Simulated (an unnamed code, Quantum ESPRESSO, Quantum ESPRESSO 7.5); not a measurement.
## honeycomb SbBi, 1 layer in an electric field

Aim: how honeycomb SbBi, 1 layer screens a field along its normal, and what the field does to its bands.

Program: Quantum ESPRESSO 7.5. Level of theory: plane-wave DFT, PBE, GBRV ultrasoft pseudopotentials (geometry and cross-check by the unnamed code with PAW datasets; geometry under PBE). Results are calculated unless marked as measured.

## 1. Set-up

The cell holds 2 atoms: 1 Bi and 1 Sb. Its edges and angles: a = 4.240 Å, b = 4.240 Å, c = 18.690 Å, α = 90.0°, β = 90.0°, γ = 120.0°. It derives from SbBi. Vacuum lies along c.

Structure file:

```cif
data_structure
_symmetry_space_group_name_H-M 'P 1'
_symmetry_Int_Tables_number 1
_cell_length_a 4.2400
_cell_length_b 4.2400
_cell_length_c 18.6900
_cell_angle_alpha 90.000
_cell_angle_beta 90.000
_cell_angle_gamma 120.000
_cell_volume 290.99
loop_
_atom_site_label
_atom_site_type_symbol
_atom_site_fract_x
_atom_site_fract_y
_atom_site_fract_z
_atom_site_occupancy
Bi1 Bi 0.66667 0.33333 0.45479 1
Sb2 Sb 0.33333 0.66667 0.54521 1
```

This sheet is a model structure: its symmetry is held, and its stability is not tested here.

## 2. Geometry from the unnamed code

The geometry comes first, from a plane-wave PAW code, so that the later runs on this slab share one structure.

File input.yaml:

```yaml
crystal:
  lattice:
    - [4.24, 0.0, 0.0]
    - [-2.12, 3.671947712, 0.0]
    - [0.0, 0.0, 18.69]
  atoms:
    - { symbol: Bi, position: [0.6666666667, 0.3333333333, 0.454788657] }
    - { symbol: Sb, position: [0.3333333333, 0.6666666667, 0.545211343] }
kpoints:
  mp_grid: { grid: [6, 6, 1] }
hamiltonian:
  xc: pbe
scf:
  occupations: { method: fermi_dirac, width: 0.05 }
  convergence: { dr2_threshold: 1.0e-08 }
efield:
  axis: 3
  dipole_correction: true
  ramp_position: 0.97
  ramp_width: 0.04
relax:
  f_tol: 0.01
  cell: { fix: [c, alpha, beta] }
output:
  write_potential: true
  write_density: true
  volumetric_format: npy
```

The run is started by

```bash
> dft run input.yaml --threads 2 --pin off --max-ram 4096MiB --backend cpu --events-out ev --progress --plain --runs-dir out
```

Numbers of over 12 decimals in the logs are rounded to 6 here.

The program printed:

```text
Warning: relax.cell: scf.convergence.dr2_threshold = 1e-8 eV is looser than the 2e-10 eV advised for a relaxation that steers and ends on the stress (1e-10 eV for each atom of the cell: 2). What an SCF threshold leaves in a stress goes as its square root, and in the free energy as the threshold itself, and one threshold admits the most on a small cell: [figures from the program's tests cut] Set scf.convergence.dr2_threshold to 2e-10 eV or tighter. The threshold is an SCF's pass mark: one that does not reach it within its budget of iterations ends unconverged, or closes short of it on a stop that the run arms, and scf.convergence.dr2_threshold's page says what that costs each kind of run
Engine: dft, x86_64-unknown-linux-gnu
Pseudopotentials: kind: paw
Pseudopotential: Bi, paw, valence charge 15, recommended cutoff 420 eV (normal), Bi.paw
Pseudopotential: Sb, paw, valence charge 15, recommended cutoff 420 eV (normal), Sb.paw
Functional definition: PBE
  parameter kappa = 0.804
  parameter beta = 0.066725
  exchange = pbe_x(kappa = kappa, mu = beta*pi^2/3)
  correlation = pbe_c(beta = beta)
Crystal: 2 atoms, lattice volume = 290.986 Å³
Basis set: ecut = 420 eV, 5661 PW (Γ), exchange–correlation on 60×60×250 points (8 copies of the dense FFT grid, shifted against one another)
Bands: 19, of which v1, the nominal top of the filled ones, is band 15 counted from 1 (14 counted from 0)
Symmetry: 6 space group operations
Space group: P3m1 (ITA 156), of the structure as read, at distance tolerance 6.6e-5 Å
k-points: 7 of 36 (time reversal used)
Non-local potential: Bi, projectors of the file, l = 0: 2, l = 1: 2, l = 2: 2, l = 3: 2
Non-local potential: Sb, projectors of the file, l = 0: 2, l = 1: 2, l = 2: 2, l = 3: 2
PAW form: soft (Blöchl's): semilocal exchange-correlation on the pseudo side does not see the compensation charge
PAW one-centre angular grid: Bi, 590 points (default); XC on 64 Gauss nodes
PAW one-centre angular grid: Sb, 590 points (default); XC on 64 Gauss nodes
Initial density: superposition of atomic densities (neutral atoms: chi_scale 0, normalization atom), corrected by the library's trained network
Initial wavefunctions: pseudopotential atomic-orbital guess
Functional: x = pbe(κ = 0.804, μ = 0.219515), c = pbe(β = 0.066725)
SCF iter   1: F=—  HF=-18880.814478 eV  |F-HF|=—  |Δ(HF+E_count)|=         —  Δρ=8.69e-4  dr2=1.84e-2  ethr=1.77e-3  p=-0.020 e·Å  D=-1.23e-2 V/Å  ΔV_dip=0.23 eV  dr2_dipole=6.37e-3  V_vac-E_F(+/−)=4.17/3.94 eV  ⟨swp⟩=7.9  Hψ=802  notcnv=0
efield: sawtooth ramp at fractional position 0.9700 (set: `efield.ramp_position`, or a place that a band, a saddle search or an elastic batch's reference lends), width 0.0400; the density the first Hamiltonian is built on has a dipole p = -0.020 e·Å; the dipole correction subtracts the counter field D = -1.23e-2 V/Å, which shifts the + side's vacuum level by +0.23 eV against the − side's; the planar-averaged density in the ramp window peaks in size at 1.2e-5 e/Å³
preconditioner: auto → Resta (q_TF=auto, 1.868 Å⁻¹)  ε∞=1.8  [insulator: Δε(μ)=1.001 eV  Ē_g=7.925 eV  σ=0.050 eV  W_gap=1.00  n_scr=40 (ndim 8)  ℏωp=6.9 eV  f_vac=0.691  D(μ)=0.00/eV (n_scr^D=0)  ε∞_Penn≈1.8  vacuum switching on, ρ_ref=4.6e-3 e/Å³]
SCF iter   2: F=—  HF=-18880.821090 eV  |F-HF|=—  |Δ(HF+E_count)|=   6.61e-3  Δρ=1.58e-3  dr2=6.64e-2  ethr=6.12e-5  p=-0.063 e·Å  D=-3.91e-2 V/Å  ΔV_dip=0.73 eV  dr2_dipole=1.41e-2  V_vac-E_F(+/−)=4.37/3.64 eV  ⟨swp⟩=4.0  Hψ=343  notcnv=0
SCF iter   3: F=—  HF=-18880.813498 eV  |F-HF|=—  |Δ(HF+E_count)|=   7.59e-3  Δρ=3.46e-4  dr2=1.32e-3  ethr=6.12e-5  p=-0.040 e·Å  D=-2.47e-2 V/Å  ΔV_dip=0.46 eV  dr2_dipole=4.05e-4  V_vac-E_F(+/−)=4.23/3.76 eV  ⟨swp⟩=3.0  Hψ=185  notcnv=0
SCF iter   4: F=—  HF=-18880.813931 eV  |F-HF|=—  |Δ(HF+E_count)|=   4.34e-4  Δρ=1.40e-4  dr2=6.18e-5  ethr=4.42e-6  p=-0.049 e·Å  D=-3.03e-2 V/Å  ΔV_dip=0.57 eV  dr2_dipole=1.15e-6  V_vac-E_F(+/−)=4.24/3.68 eV  ⟨swp⟩=3.1  Hψ=267  notcnv=0
SCF iter   5: F=—  HF=-18880.813939 eV  |F-HF|=—  |Δ(HF+E_count)|=   7.66e-6  Δρ=4.93e-5  dr2=8.88e-6  ethr=2.06e-7  p=-0.049 e·Å  D=-3.07e-2 V/Å  ΔV_dip=0.57 eV  dr2_dipole=2.51e-8  V_vac-E_F(+/−)=4.25/3.67 eV  ⟨swp⟩=2.0  Hψ=246  notcnv=0
SCF iter   6: F=—  HF=-18880.813812 eV  |F-HF|=—  |Δ(HF+E_count)|=   1.27e-4  Δρ=1.15e-5  dr2=5.20e-7  ethr=2.96e-8  p=-0.049 e·Å  D=-3.07e-2 V/Å  ΔV_dip=0.57 eV  dr2_dipole=2.13e-8  V_vac-E_F(+/−)=4.25/3.67 eV  ⟨swp⟩=2.0  Hψ=239  notcnv=0
SCF iter   7: F=—  HF=-18880.813812 eV  |F-HF|=—  |Δ(HF+E_count)|=   3.79e-7  Δρ=3.70e-6  dr2=7.01e-8  ethr=1.73e-9  p=-0.049 e·Å  D=-3.07e-2 V/Å  ΔV_dip=0.57 eV  dr2_dipole=3.20e-10  V_vac-E_F(+/−)=4.25/3.67 eV  ⟨swp⟩=2.0  Hψ=239  notcnv=0
SCF iter   8: F=-18880.813812 eV  HF=-18880.813812 eV  |F-HF|=7.97e-9  |Δ(HF+E_count)|=   4.22e-8  Δρ=9.14e-7  dr2=2.05e-9  ethr=3.33e-11  p=-0.049 e·Å  D=-3.07e-2 V/Å  ΔV_dip=0.57 eV  dr2_dipole=1.34e-13  V_vac-E_F(+/−)=4.25/3.67 eV  ⟨swp⟩=10.1  Hψ=909  notcnv=0
SCF 1 converged in 8 iterations: F = -18880.813812 eV  dr2 = 2.05e-9
  greatest PAW one-centre occupation: 0.996 electrons in one spin orbital (limit 2), on the Sb atom at site 1 (counted from 0), in its partial waves of l = 2
relax step   1: F+E_penalty+E_count = -18880.81381212 eV  Δ(F+E_penalty+E_count) = +0.000e0 eV  max|allowed force component| = 1.071e-1 eV/Å  Δτ_max = 0.0000 Å  P = -0.040 GPa  Ω = 290.986 Å³  fix = [c, alpha, beta]  reactions: c -0.100 GPa  (8 SCF iters, accepted)
Crystal: 2 atoms, lattice volume = 292.413 Å³
Basis set: ecut = 420 eV, 5685 PW (Γ), exchange–correlation on 60×60×250 points (8 copies of the dense FFT grid, shifted against one another)
Initial density: handed on by an earlier stage of this run
Initial wavefunctions: those handed on with the density
iter 1 solved again at ethr=5.02e-6 eV; its pass at ethr=3.10e-3 eV (dr2=1.51e-3 eV) is discarded
SCF iter   1: F=—  HF=-18880.812416 eV  |F-HF|=—  |Δ(HF+E_count)|=         —  Δρ=5.45e-4  dr2=1.60e-3  ethr=5.02e-6  p=-0.050 e·Å  D=-3.07e-2 V/Å  ΔV_dip=0.57 eV  dr2_dipole=8.53e-6  V_vac-E_F(+/−)=4.34/3.76 eV  ⟨swp⟩=3.0  Hψ=882  notcnv=0
[...]
SCF iter   4: F=—  HF=-18880.814739 eV  |F-HF|=—  |Δ(HF+E_count)|=   3.57e-5  Δρ=5.43e-5  dr2=1.46e-5  ethr=4.10e-7  p=-0.049 e·Å  D=-3.07e-2 V/Å  ΔV_dip=0.57 eV  dr2_dipole=2.51e-6  V_vac-E_F(+/−)=4.30/3.73 eV  ⟨swp⟩=2.0  Hψ=147  notcnv=0
SCF iter   5: F=—  HF=-18880.814742 eV  |F-HF|=—  |Δ(HF+E_count)|=   2.74e-6  Δρ=7.98e-6  dr2=1.82e-7  ethr=4.85e-8  p=-0.050 e·Å  D=-3.09e-2 V/Å  ΔV_dip=0.58 eV  dr2_dipole=1.08e-9  V_vac-E_F(+/−)=4.30/3.72 eV  ⟨swp⟩=1.6  Hψ=137  notcnv=0
SCF iter   6: F=—  HF=-18880.814609 eV  |F-HF|=—  |Δ(HF+E_count)|=   1.33e-4  Δρ=1.90e-6  dr2=1.18e-8  ethr=6.07e-10  p=-0.050 e·Å  D=-3.09e-2 V/Å  ΔV_dip=0.58 eV  dr2_dipole=1.15e-9  V_vac-E_F(+/−)=4.30/3.72 eV  ⟨swp⟩=3.0  Hψ=259  notcnv=0
SCF iter   7: F=-18880.814609 eV  HF=-18880.814609 eV  |F-HF|=2.15e-10  |Δ(HF+E_count)|=   4.96e-9  Δρ=2.79e-7  dr2=3.22e-10  ethr=3.33e-11  p=-0.050 e·Å  D=-3.09e-2 V/Å  ΔV_dip=0.58 eV  dr2_dipole=2.40e-12  V_vac-E_F(+/−)=4.30/3.72 eV  ⟨swp⟩=9.1  Hψ=826  notcnv=0
SCF 3 converged in 7 iterations: F = -18880.814609 eV  dr2 = 3.22e-10
relax step   3: F+E_penalty+E_count = -18880.81460944 eV  Δ(F+E_penalty+E_count) = -7.973e-4 eV  max|allowed force component| = 1.802e-3 eV/Å  Δτ_max = 0.0079 Å  P = +0.008 GPa  Ω = 291.789 Å³  energy of the carried Pulay correction = -3.415e-5 eV  fix = [c, alpha, beta]  reactions: c +0.002 GPa  (7 SCF iters, accepted)
Initial wavefunctions: pseudopotential atomic-orbital guess (no wavefunctions were taken with the density)
iter 1 solved again at ethr=5.33e-7 eV; its pass at ethr=3.10e-3 eV (dr2=1.60e-4 eV) is discarded
SCF iter   1: F=—  HF=-18880.814676 eV  |F-HF|=—  |Δ(HF+E_count)|=         —  Δρ=8.94e-6  dr2=1.17e-8  ethr=5.33e-7  p=-0.050 e·Å  D=-3.09e-2 V/Å  ΔV_dip=0.58 eV  dr2_dipole=2.23e-12  V_vac-E_F(+/−)=4.30/3.72 eV  ⟨swp⟩=3.4  Hψ=1152  notcnv=0
efield: sawtooth ramp at fractional position 0.9700 (set: `efield.ramp_position`, or a place that a band, a saddle search or an elastic batch's reference lends), width 0.0400; the density the first Hamiltonian is built on has a dipole p = -0.050 e·Å; the dipole correction subtracts the counter field D = -3.09e-2 V/Å, which shifts the + side's vacuum level by +0.58 eV against the − side's; the planar-averaged density in the ramp window peaks in size at 4.4e-7 e/Å³
eigensolver tolerance schedule: the retry pair's looser diagonalisation over-reported the residual by 13651.98 of it (diagonalisation noise at an unbounded share of the residual, at the tolerance the schedule requests for it); recorded, not acted on — ethr = c·dr2/N_el stays at c = 1.0e-1
preconditioner: auto → Resta (q_TF=auto, 1.867 Å⁻¹)  ε∞=1.8  [insulator: Δε(μ)=0.975 eV  Ē_g=7.921 eV  σ=0.050 eV  W_gap=1.00  n_scr=40 (ndim 8)  ℏωp=6.9 eV  f_vac=0.690  D(μ)=0.00/eV (n_scr^D=0)  ε∞_Penn≈1.8  vacuum switching on, ρ_ref=4.6e-3 e/Å³]
SCF iter   2: F=—  HF=-18880.814604 eV  |F-HF|=—  |Δ(HF+E_count)|=   7.17e-5  Δρ=4.52e-6  dr2=5.11e-9  ethr=3.33e-11  p=-0.050 e·Å  D=-3.09e-2 V/Å  ΔV_dip=0.58 eV  dr2_dipole=1.75e-10  V_vac-E_F(+/−)=4.30/3.72 eV  ⟨swp⟩=10.7  Hψ=1251  notcnv=0
iter 3 met the thresholds in force, and the SCF goes on: an eigenvalue changes by 3.23 meV, over its tolerance of 3.16 meV (output.eigenvalues, Limitations)
SCF iter   3: F=-18880.814638 eV  HF=-18880.814619 eV  |F-HF|=1.85e-5  |Δ(HF+E_count)|=   1.50e-5  Δρ=2.98e-6  dr2=2.83e-9  ethr=1.70e-11  p=-0.050 e·Å  D=-3.09e-2 V/Å  ΔV_dip=0.58 eV  dr2_dipole=4.67e-10  V_vac-E_F(+/−)=4.30/3.72 eV  ⟨swp⟩=8.4  Hψ=925  notcnv=0
SCF iter   4: F=-18880.814638 eV  HF=-18880.814631 eV  |F-HF|=6.23e-6  |Δ(HF+E_count)|=   1.23e-5  Δρ=1.49e-6  dr2=6.14e-9  ethr=9.44e-12  p=-0.050 e·Å  D=-3.09e-2 V/Å  ΔV_dip=0.58 eV  dr2_dipole=1.54e-9  V_vac-E_F(+/−)=4.30/3.72 eV  ⟨swp⟩=7.9  Hψ=903  notcnv=0
SCF 4 converged in 4 iterations: F = -18880.814638 eV  dr2 = 6.14e-9
relax step   4: F+E_penalty+E_count = -18880.81463763 eV  Δ(F+E_penalty+E_count) = -2.818e-5 eV  max|allowed force component| = 1.789e-3 eV/Å  Δτ_max = 0.0000 Å  P = +0.008 GPa  Ω = 291.789 Å³  fix = [c, alpha, beta]  reactions: c +0.002 GPa  stress off target by 1.17e-2 GPa on what of the cell is left free  SCF on the basis re-selected at this cell (its energy is not comparable with the rows above)  (4 SCF iters)
basis re-selected at this cell: Δ(F+E_penalty+E_count) = -2.818e-5 eV, ΔP = -0.000 GPa vs the last step (what re-selecting the basis moved, of the pressure what is left beyond the Pulay correction that the steps carried, after the strain that the cell walked since its last selection, with what the two solves' SCF thresholds leave and, on support functions, any second-order correction that the steps lacked; it is no m [...]
WARN: The input density's exchange-correlation potential varies sharply where the density is thin. Do not read a vacuum level from v_tot or v_xc, or from such a field of the output density. On a cell that repeats whose density bears no net charge and no dipole along the vacuum's axis use v_es (v_loc + v_h of the components); under efield.dipole_correction with no amplitude use v_es + v_field, which holds any external [...]
SCF converged after 4 iterations
an eigenvalue changed by more than its tolerance at an iteration that met the thresholds in force, so the SCF went on 1 time: the last check found none over its tolerance
Free energy (F): -18880.814638 eV
Harris-Foulkes:  -18880.814631 eV  (|F-HF|=6.23e-6)
Internal energy: -18880.814632 eV  (E = F + TS)
E sigma→0 (E₀):  -18880.814635 eV
Entropy (-TS):   -0.000005 eV (-0.003 meV/atom)
Fermi energy:    -0.876837 eV
Dipole field:    D = -0.030916 V/Å  (p = -0.049853 e·Å, saw-weighted, corrected)
Work function:   Φ+ = 4.3003 eV   Φ− = 3.7225 eV
Levels:          The Fermi level and band energies are counted from a zero that moves with the ramp; work functions are not
--- Per-component energies (eV) ---
  E_band       = -596.176803
  E_kinetic    = 508.252095
  E_local      = -14168.115988  (includes V_loc(G=0)·N_el)
  E_nonlocal   = 921.285767
  E_hartree    = 6580.572179
  E_xc         = -288.327354
  E_vxc        = -238.528081  (∫ρ·V_xc dr)
  E_paw        = -15238.524146  (= ΣΔE_a)
  E_vpaw       = -780.389010  (= ΣTr[D̂ρ^β])
  E_aug_tail   = -0.000438  (compensation charges beyond the density's cutoff)
  E_efield     = 0.000771  (sawtooth field / dipole correction)
  E_vefield    = 0.174889  (∫n·V_field dr)
  E_ewald      = 2804.042481
  E_smearing   = -0.000005  (= −TS)
  E_closure    = 0.000000  (closes the sum)
  Σ components = -18880.814638   (vs F -18880.814638, Δ=0.00e0)
--- Forces (eV/Å), atoms counted from 1 ---
  atom   1  Bi     0.00000000     0.00000000    -0.00178232
  atom   2  Sb    -0.00000000    -0.00000000     0.00179478
  max |Σ_I F_I| component: 1.25e-5 eV/Å
--- Stress (GPa, compression-positive) ---
        0.011703       0.000000       0.000000
        0.000000       0.011703       0.000000
        0.000000       0.000000       0.001571
  P = ⅓ Tr σ = 0.0083 GPa (0.083 kbar)
--- Band table (eV; the first three rows and the last of 7) ---
  k-point 0: bands = [... 11 lower, -8.5168, -1.9979, -1.3790, -1.3790, -0.4036, 1.3065, 1.3065, 2.5067]
  k-point 1: bands = [... 11 lower, -8.5879, -3.0814, -1.9425, -1.8842, 0.1296, 1.4584, 1.7310, 2.8550]
  k-point 2: bands = [... 11 lower, -9.0448, -4.2360, -2.5701, -2.3433, -0.2085, 1.5410, 2.0201, 3.5253]
  k-point 6: bands = [... 11 lower, -9.7623, -4.6424, -3.2915, -3.1498, 0.1401, 1.9403, 1.9661, 4.9717]
--- Relaxed structure (3 steps of the walk, 2 accepted, 1 SCFs on fresh bases) ---
  F+E_penalty+E_count = -18880.81463763 eV   max|allowed force component| = 1.789e-3 eV/Å   (the final SCF, on the basis selected at the relaxed cell)
  cell:  # Å, volume = 291.7887 Å³
    - [4.245846, 0.0, 0]
    - [-2.122923, 3.677011, 0]
    - [0, 0, 18.69]
  atoms:
    - { symbol: Bi, position: [0.666667, 0.333333, 0.455209] }
    - { symbol: Sb, position: [0.333333, 0.666667, 0.544791] }
```

It took 7 s on 2 threads of Intel Xeon 6975P-C (Granite Rapids), shared host; peak memory 0.48 GiB; 11 s of CPU time.

The steps of the relaxation:

```tsv
step	energy less that of the first step (eV)	largest force component (eV/Å)	pressure (GPa)	volume (Å³)
1	0.0000	0.1071	-0.04	290.99
2	0.0021	0.2157	0.12	292.41
3	-0.0008	0.0018	0.01	291.79
4*	-0.0008	0.0018	0.01	291.79
```

Relaxation steps marked * repeat the geometry before them on a plane-wave basis chosen anew for their cell, so energy and pressure can jump there. Relaxation step 2 was tried and not accepted.

```tsv
cell as run	before	after	change
a (Å)	4.240	4.246	+0.1 %
b (Å)	4.240	4.246	+0.1 %
```

Final coordinates:

```xyz
2
Lattice="4.2458 0.0000 0.0000 -2.1229 3.6770 0.0000 0.0000 0.0000 18.6900" Properties=species:S:1:pos:R:3
Bi    2.1229    1.2257    8.5079
Sb    0.0000    2.4513   10.1821
```

Numbers from this step:

```
free energy                                                      : -18880.8146 eV
Fermi energy                                                     : -0.8768 eV
gap by band count                                                : 0.9754 eV
symmetry operations                                              : 6
dipole along the normal                                          : -0.04985 e·Å
vacuum level at the upper face over a Fermi level inside the gap : 4.300 eV
vacuum level at the lower face over a Fermi level inside the gap : 3.723 eV
```

[end of part 1 of 6]

[Logs are printed without paths, hosts, clocks, repeated set-up lines and the standing remarks that a program may print on its own settings, such as how far it seeks lower states.]

[Hosts, paths, dates, database ids (printed as entryN), source tags and the programs' standing remarks are cut or masked in the printed files.]

[Maps of the electrostatic potential energy from the unnamed code leave out the sawtooth potential of an applied field or a dipole correction, so their vacuum need not be flat; planar profiles and work functions include it.]
